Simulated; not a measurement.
# Lattice dynamics of BaO (model cell, started as zinc blende), part 3 of 3

Wanted: phonon frequencies of BaO (model cell, started as zinc blende) and what follows from them.

DFT PBEsol, scalar-relativistic, plane waves, PAW.

So far. Step 3 (Relaxing to small forces for the phonons): The forces vanish by symmetry and the pressure is -0.008 GPa, within the tolerances set. The cell now holds 25.17 Å³/atom. Step 4 (Linear response at the zone centre): Before it was imposed, the acoustic sum rule was missed by 4.1e-4 eV/Å² and the charge sum rule by 6.0e-6 e. Small misses are needed for a sound result but don't prove that mesh and cutoff are converged. The relaxed cell has a = 5.861 Å (conventional setting).

The structure was built from a prototype and need not be the compound's stable phase.

## Step 5: Response at finite wavevector

Stability and thermal properties need the whole zone. Linear response on a 4×4×4 q mesh gives force constants as far as a supercell of that size would, and the tensors from the zone-centre run are typed in so that the long-range dipole term is interpolated apart.

File input.yaml:

```yaml
crystal:
  lattice:
    - [0.0, 2.9307428702, 2.9307428702]
    - [2.9307428702, 0.0, 2.9307428702]
    - [2.9307428702, 2.9307428702, 0.0]
  atoms:
    - { symbol: Ba, position: [0.0, 0.0, 0.0] }
    - { symbol: O, position: [0.25, 0.25, 0.25] }
kpoints:
  mp_grid: { grid: [8, 8, 8] }
hamiltonian:
  xc: pbesol
scf:
  occupations: { method: fixed }
output:
  eigenvalues: true
phonons:
  method: dfpt
  qmesh: [4, 4, 4]
  temperatures: { t_max: 1000, t_step: 50 }
  qpath:
    path:
      - [[0.0, 0.0, 0.0], [-0.5, -0.5, 0.0], [-0.375, -0.375, 0.25]]
      - [[-0.375, 0.0, 0.375], [0.0, 0.0, 0.0], [0.0, 0.0, 0.5], [-0.5, -0.25, 0.25], [-0.5, -0.5, 0.0]]
    npoints: 10
  non_analytic_term:
    high_frequency_dielectric_tensor: [[3.8819, 0.0, 0.0], [0.0, 3.8819, 0.0], [0.0, 0.0, 3.8819]]
    born_effective_charges:
      - { species: Ba, tensor: [[2.4424, 0.0, 0.0], [0.0, 2.4424, 0.0], [0.0, 0.0, 2.4424]] }
      - { species: O, tensor: [[-2.4424, 0.0, 0.0], [0.0, -2.4424, 0.0], [0.0, 0.0, -2.4424]] }
    source: "zone-centre run at this cell"
```

Run with:

```console
> dft run input.yaml --threads 4 --pin off --max-ram 7168MiB --backend cpu --events-out ev --progress --plain --runs-dir out
```

Numbers of over 12 decimals in the logs are rounded to 6 here.

Log:

```text
Warning: phonons: the dynamical matrix that this run interpolates holds no multipole term above the dipole-dipole one, and a site of this crystal is no centre of inversion, so its interpolated transverse optical and acoustic branches and sound speeds can stay off near Gamma, and the density of states and the thermodynamics with them. What a run solves at a wave vector of phonons.qpoints, Gamma apart, where the deck admits one, is free of this, and under fd what a larger phonons.supercell samples
[...]
Crystal: 2 atoms, lattice volume = 50.346 Å³
Basis set: ecut = 420 eV, 941 PW (Γ), exchange–correlation on 60×60×60 points (8 copies of the dense FFT grid, shifted against one another)
Bands: 12, of which v1, the nominal top of the filled ones, is band 8 counted from 1 (7 counted from 0)
Symmetry: 24 space group operations
k-points: 29 of 512 (time reversal used)
[...]
SCF iter   1: F=—  HF=-6425.962163 eV  |F-HF|=—  |Δ(HF+E_count)|=         —  Δρ=9.12e-3  dr2=3.68e-2  ethr=1.77e-3  ⟨swp⟩=4.2  Hψ=2089  notcnv=0  defer=47
[...]
SCF iter   9: F=-6425.956957 eV  HF=-6425.956957 eV  |F-HF|=7.28e-12  |Δ(HF+E_count)|=  3.64e-11  Δρ=8.57e-8  dr2=5.28e-12  ethr=1.00e-12  ⟨swp⟩=9.8  Hψ=2760  notcnv=0
SCF 1 converged in 9 iterations: F = -6425.956957 eV  dr2 = 5.28e-12
[...]
NSCF: frozen V_eff on 29 k-points
[...]
DFPT response loops at q = (0, 0, 0) (fractional): preconditioner auto → none (the input reference at scf.mixing.eps_inf says where Resta's filter doesn't serve); β = 0.50; Broyden in place of MSR1
[...]
SCF converged after 9 iterations
Free energy (F): -6425.956957 eV
[...]
Internal energy: -6425.956957 eV  (E = F + TS)
E sigma→0 (E₀):  -6425.956957 eV
Fermi energy:    6.237321 eV
[...]
--- Band table (eV; the first three rows and the last of 29) ---
  k-point 0: bands = [... 4 lower, -3.7736, 4.9423, 4.9423, 4.9423, 8.5046, 13.2391, 13.2391, 13.8564]
  k-point 1: bands = [... 4 lower, -3.7805, 4.9681, 5.0172, 5.0172, 8.9721, 12.7732, 12.7732, 13.5412]
  k-point 2: bands = [... 4 lower, -3.8149, 5.1858, 5.1858, 5.1979, 9.8967, 12.4569, 12.4569, 13.0876]
  k-point 28: bands = [... 4 lower, -3.1441, 5.3740, 5.6626, 6.1217, 10.4464, 10.7034, 13.4949, 14.4424]
--- Phonons (Γ-DFPT): 2 representative perturbations + reference (Σ response iterations 7) ---
  ASR residual: 9.078e-5 → 0.000e0 eV/Å²; symmetrization residual: 3.028e-7 eV/Å²
  ASR residual per site (eV/Å²): 9.22e-7 9.08e-5
  Γ frequencies (cm⁻¹): 0.00 0.00 0.00 269.10 269.10 269.10
--- Phonons (arbitrary-q DFPT): 8 irreducible q on the 4×4×4 mesh ---
  q = [0.0000, 0.0000, 0.0000] (star 1, of the zone-centre solve; hermiticity 1.59e-7, symmetrization 4.91e-14): -0.00 -0.00 0.00 269.10 269.10 269.10
  q = [0.0000, 0.0000, 0.2500] (star 8, 2 solved perturbations on 288 of 512 k-point pairs; hermiticity 4.24e-8, symmetrization 9.09e-14): 29.72 29.72 94.69 261.53 261.53 403.53
[...]
q = [0.0000, 0.2500, 0.2500] (star 6, 4 solved perturbations in 528 linear systems a pass and spin channel, the states on 164 of 512 k-point pairs; hermiticity 1.11e-7, symmetrization 4.63e-14): 49.96 49.96 94.60 252.53 252.53 410.66
[...]
sum rule: each row above includes the acoustic sum rule's correction from the zone centre's row sums; it moved no ω² by more than (1.24 cm⁻¹)²
  mesh force constants: q→R imaginary residual 1.07e-18; ASR residual 9.078e-5 → 0.000e0 eV/Å²; symmetrization residual 4.441e-15 eV/Å²
  interpolated dispersion: 63 rows × 6 modes
  density of states and harmonic sums: on the 20×20×20 q-mesh, interpolated from the force constants of a 4×4×4 supercell (with the dipole–dipole term of supplied tensors)
  largest difference from the sums on the solved wave vectors: F 1.26e-2 eV, S 1.66e-5 and C_V 3.98e-6 eV/K
  zero-point energy: 0.071122 eV/cell   skipped modes (ω ≤ 0): 3   left out of the sums: 6.25e-5 of the cell's modes: C_V's classical limit lies that fraction below 3 k_B per atom; for a crystal, a wire or a layer, F and S can be off by more, and a phonons.interpolated_qmesh denser along its periods is the remedy for the sampling
```

The job ended after 53 s (4 threads of AMD EPYC 9R14 (Zen 4), shared host; peak memory 1.1 GiB).

This step gave:

- sum-rule residual before enforcement: 9.08e-5 eV/Å²
- lowest frequency on the path: 0 cm⁻¹
- highest frequency on the path or at a solved wavevector: 421 cm⁻¹
- lowest mode on the q mesh (acoustic modes at Γ apart): 29.72 cm⁻¹

Frequencies (cm⁻¹) solved at each irreducible wavevector; negative means imaginary. Frequencies by wavevector, by row:

```
q in reciprocal lattice units  star  mode 1  mode 2  mode 3  mode 4  mode 5  mode 6
                        0 0 0     1       0       0       0   269.1   269.1   269.1
                     0 0 0.25     8    29.7    29.7    94.7   261.5   261.5   403.5
                     0 0 -0.5     4    43.3    43.3   151.8   253.4   253.4   376.2
                  0 0.25 0.25     6      50      50    94.6   252.5   252.5   410.7
                  0 0.25 -0.5    24    62.4    90.7   136.3   242.5   255.2     381
                 0 0.25 -0.25    12    46.8    90.8   123.1   252.3   263.4   380.4
                  0 -0.5 -0.5     3    77.8    77.8   146.2   230.2   230.2   394.6
              0.25 -0.5 -0.25     6    98.3    99.4   132.1   231.3   267.8   369.1
```

Interpolated from a 4×4×4 q mesh, with the LO-TO term (at Γ the limit along the path; where Γ stands inside the path, tables give the limit on arrival). The phonon branches at the labelled points (cm⁻¹):

```
    point  branch 1  branch 2  branch 3  branch 4  branch 5  branch 6
        Γ         0         0         0       269       269       421
  halfway        50        50        95       252       252       411
        X        78        78       146       230       230       395
  halfway        74        92       143       232       237       389
        U        66       112       136       238       250       379
jump to K        66       112       136       238       250       379
  halfway        34        67       102       259       265       393
        Γ         0         0         0       269       269       421
  halfway        30        30        95       262       262       404
        L        43        43       152       253       253       376
  halfway        61        88       142       244       263       373
        W        98        99       132       231       268       369
  halfway        87        89       140       231       247       384
        X        78        78       146       230       230       395
```

The phonon branches as a text plot (rows in cm⁻¹):

```
    412 |********                 ***********
    395 |        *******        **           **               ***
    377 |               ********               ***************
    360 |
    342 |
    325 |
    307 |
    289 |
    272 |****                  *************           *****
    254 |    ****        *********          ***********     **
    237 |        ***********                          ***********
    219 |
    202 |
    184 |
    167 |
    149 |           ****                        *******       ***
    132 |        ***    *******               **       *******
    114 |       *        ****  *             *
     96 |      *       **    ** *           *         ********
     79 |    **   *******      * *         *         *  *     ***
     61 |   *   **       ****   * **      *        *****
     44 |  * ***             *** ****    *   ********
     26 | * *                   **  **  *  **
      9 |***                      *********
         Γ           X  U|K            Γ         L        W     X
```

Tetrahedra on a 20×20×20 mesh, mean over bins of 5 cm-1. Interpolated from a 4×4×4 q mesh. Phonon density of states against wavenumber; read off at these points:

```
wavenumber (cm⁻¹)  phonon density of states (1/cm⁻¹/cell)
                2                                  6.9e-4
               12                                 0.00279
               28                                 0.00779
               38                                  0.0142
               48                                  0.0309
               58                                  0.0329
               72                                  0.0339
               82                                  0.0263
               92                                  0.0222
              102                                  0.0235
              118                                 0.00911
              128                                  0.0162
              138                                  0.0447
              152                                  7.1e-4
              162                                       0
              172                                       0
              182                                       0
              198                                       0
              208                                       0
              218                                       0
              228                                  3.0e-5
              242                                  0.0396
              252                                  0.0528
              262                                   0.103
              272                                       0
              288                                       0
              298                                       0
              308                                       0
              322                                       0
              332                                       0
              342                                       0
              352                                       0
              368                                  5.8e-4
              378                                  0.0461
              388                                  0.0232
              398                                  0.0150
              412                                 0.00647
              422                                  9.0e-5
```

Phonopy on the run's constants, 17x17x17 mesh, Gaussian sigma 3.2 cm-1. Interpolated from a 4×4×4 q mesh. Partial phonon density of states against wavenumber; read off at these points; values in 1/cm⁻¹/cell:

```
wavenumber (cm⁻¹)       Ba        O
            -10.0        0        0
              0.0   5.5e-4   6.6e-5
             10.0  0.00204   2.4e-4
             20.0  0.00460   5.6e-4
             30.0  0.00791   9.7e-4
             40.0   0.0170  0.00210
             50.0   0.0280  0.00348
             60.0   0.0299  0.00365
             70.0   0.0302  0.00354
             72.6   0.0319  0.00367
             80.0   0.0258  0.00278
             90.0   0.0208  0.00188
            100.0   0.0206  0.00162
            110.0   0.0142   9.4e-4
            120.0   0.0102   4.8e-4
            130.0   0.0275   5.6e-4
            135.2   0.0431   5.4e-4
            140.0   0.0311   3.1e-4
            150.0  0.00530   2.6e-5
            160.0   3.6e-5        0
            170.0        0        0
            180.0        0        0
            190.0        0        0
            200.0        0        0
            210.0        0        0
            220.0        0   2.4e-5
            230.0  0.00180   0.0127
            240.0  0.00440   0.0336
            250.0  0.00516   0.0439
            260.0  0.00741   0.0754
            270.0  0.00131   0.0140
            280.0   1.4e-6   8.6e-6
            290.0        0        0
            300.0        0        0
            310.0        0        0
            320.0        0        0
            330.0        0        0
            340.0        0        0
            350.0        0        0
            360.0        0   1.9e-5
            370.0   1.3e-4   0.0174
            377.2   5.4e-4   0.0420
            380.0   6.1e-4   0.0350
            390.0   7.3e-4   0.0208
            400.0   7.6e-4   0.0126
            410.0   6.2e-4  0.00718
            420.0   2.0e-4  0.00180
            430.0        0   9.3e-6
            440.0        0        0
```

Second derivatives of the energy by pair, one row for each kind of neighbour of each atom listed. Each entry sums the pair over the periodic images of the supercell that the q mesh stands for, and in a polar crystal it holds the long-range dipole part too. Force constants by pair, by row:

```
atom  neighbour  distance (Å)  third of the trace (eV/Å²)  along the pair's line (eV/Å²)
 Ba1     itself             0                        7.02                              –
 Ba1          O         2.538                      -1.358                         -2.572
 Ba1         Ba         4.145                     -0.1565                         -1.069
 Ba1          O          4.86                     -0.0216                         0.3403
 Ba1         Ba         5.861                     -0.0236                         -0.196
 Ba1          O         6.387                      0.0979                         0.3375
 Ba1         Ba         7.179                     -0.0225                        -0.1321
  O2     itself             0                       5.083                              –
  O2         Ba         2.538                      -1.358                         -2.572
  O2          O         4.145                      0.0145                        -0.7666
  O2         Ba          4.86                     -0.0216                         0.3403
  O2          O         5.861                     -0.0219                        -0.1513
  O2         Ba         6.387                      0.0979                         0.3375
  O2          O         7.179                     -0.0284                        -0.1479
```

Symmetry leaves 8 wavevectors to solve. The lowest mode among them, the acoustic zeros apart, lies at q = (0, 0, 0.25) and is real, 29.7 cm⁻¹.

## Step 6: Isotope substitution, element Ba, natural mass 137.327 amu

An isotope changes the mass and not the force constants, so no new electronic calculation is needed; the shifts show which modes move this element.

The same force constants with the mass of Ba changed from 137.327 to 133.905 u (phonopy, no LO-TO term). Both lists are sorted by frequency; levels can cross, so a row need not hold one and the same mode. Modes under 3 cm⁻¹ are left out. Isotope shifts, by row:

```
          q  rank  natural mass (cm⁻¹)  changed mass (cm⁻¹)
      0 0 0     4                269.1                269.5
      0 0 0     5                269.1                269.5
      0 0 0     6                269.1                269.5
   0 0 0.25     1                29.72                30.05
   0 0 0.25     2                29.72                30.05
   0 0 0.25     3                94.69                 95.8
   0 0 0.25     4                261.5                261.9
   0 0 0.25     5                261.5                261.9
   0 0 0.25     6                403.5                403.9
   0 0 -0.5     1                43.26                43.75
   0 0 -0.5     2                43.26                43.75
   0 0 -0.5     3                151.8                153.7
   0 0 -0.5     4                253.4                253.8
   0 0 -0.5     5                253.4                253.8
   0 0 -0.5     6                376.2                376.2
0 0.25 0.25     1                49.96                50.52
0 0.25 0.25     2                49.96                50.52
0 0.25 0.25     3                 94.6                95.72
0 0.25 0.25     4                252.5                252.9
0 0.25 0.25     5                252.5                252.9
0 0.25 0.25     6                410.7                  411
```

A mode of this element alone would shift by +1.27 %. The highest zone-centre frequency without the field goes from 269.1 to 269.5 cm⁻¹ (+0.1 %). The product of the frequency ratios over all optical modes at Γ is 1.004; the product rule, (m/m′)^(3k/2) (M′/M)^(3/2) with k = 1 such atoms and M the mass of the cell, gives 1.004.

## Step 7: Isotope substitution, element O, natural mass 15.999 amu

The same for O, from 16.00 to 18.00 u.

A mode of this element alone would shift by -5.72 %. The highest zone-centre frequency without the field goes from 269.1 to 255.4 cm⁻¹ (-5.1 %). The product of the frequency ratios over all optical modes at Γ is 0.855; the product rule, (m/m′)^(3k/2) (M′/M)^(3/2) with k = 1 such atoms and M the mass of the cell, gives 0.854.

## Step 8: Results

| Item | Value |
| --- | --- |
| space group after relaxation (within 0.01 Å) | F-43m |
| volume per atom | 25.2 Å³ |
| gap on the k-mesh | 2.27 eV |
| highest optical mode at the zone centre (no LO-TO term) | 269 cm⁻¹ |
| top of the zone-centre spectrum with the field | 421 cm⁻¹ |
| lowest optical zone-centre mode | 269 cm⁻¹ |
| mean high-frequency dielectric constant | 3.88 |
| mean static dielectric constant | 9.50 |
| largest Born charge (third of the trace) | 2.44 e |
| lowest mode on the q mesh (acoustic modes at Γ apart) | 29.7 cm⁻¹ |
| highest frequency on the path or at a solved wavevector | 421 cm⁻¹ |
| imaginary modes on the 4×4×4 q mesh | none |

**Reading.** The structure is a minimum as far as tested: no mode is imaginary at the 8 irreducible wavevectors of the 4×4×4 mesh, and the softest away from the acoustic zeros lies at 30 cm⁻¹. Without the field, the optical modes at Γ form one degenerate level at 269 cm⁻¹. The highest mode in this list at Γ, 269.1 cm⁻¹, is mostly motion of O (90 % of the kinetic energy). With the macroscopic field of the longitudinal modes the top of the zone-centre spectrum lies at 421 cm⁻¹, against 269 cm⁻¹ without it. Lattice motion raises the mean dielectric constant from 3.882 to 9.501. The strongest infrared line is at 269 cm⁻¹. Averaged over orientations, the strongest Raman line at 532 nm and 300 K is at 269 cm⁻¹, among the modes without the field; their longitudinal partners can be Raman active too. The tensors are the static, non-resonant ones, while 532 nm light (2.33 eV) lies above the computed gap. The program warns that the interpolation holds no quadrupole term, so branches close to Γ can be off in this crystal. Spin-orbit coupling is left out, which can matter for the heavy elements here. The starting cell was built on a prototype and not taken from a measurement, so the phase need not exist. These are harmonic frequencies at zero temperature: anharmonic shifts, linewidths and thermal expansion are left out.

[Logs are printed without paths, hosts, clocks, repeated set-up lines and the standing remarks that a program may print on its own settings, such as how far it seeks lower states.]

[Hosts, paths, dates, database ids (printed as entryN), source tags and the programs' standing remarks are cut or masked in the printed files.]
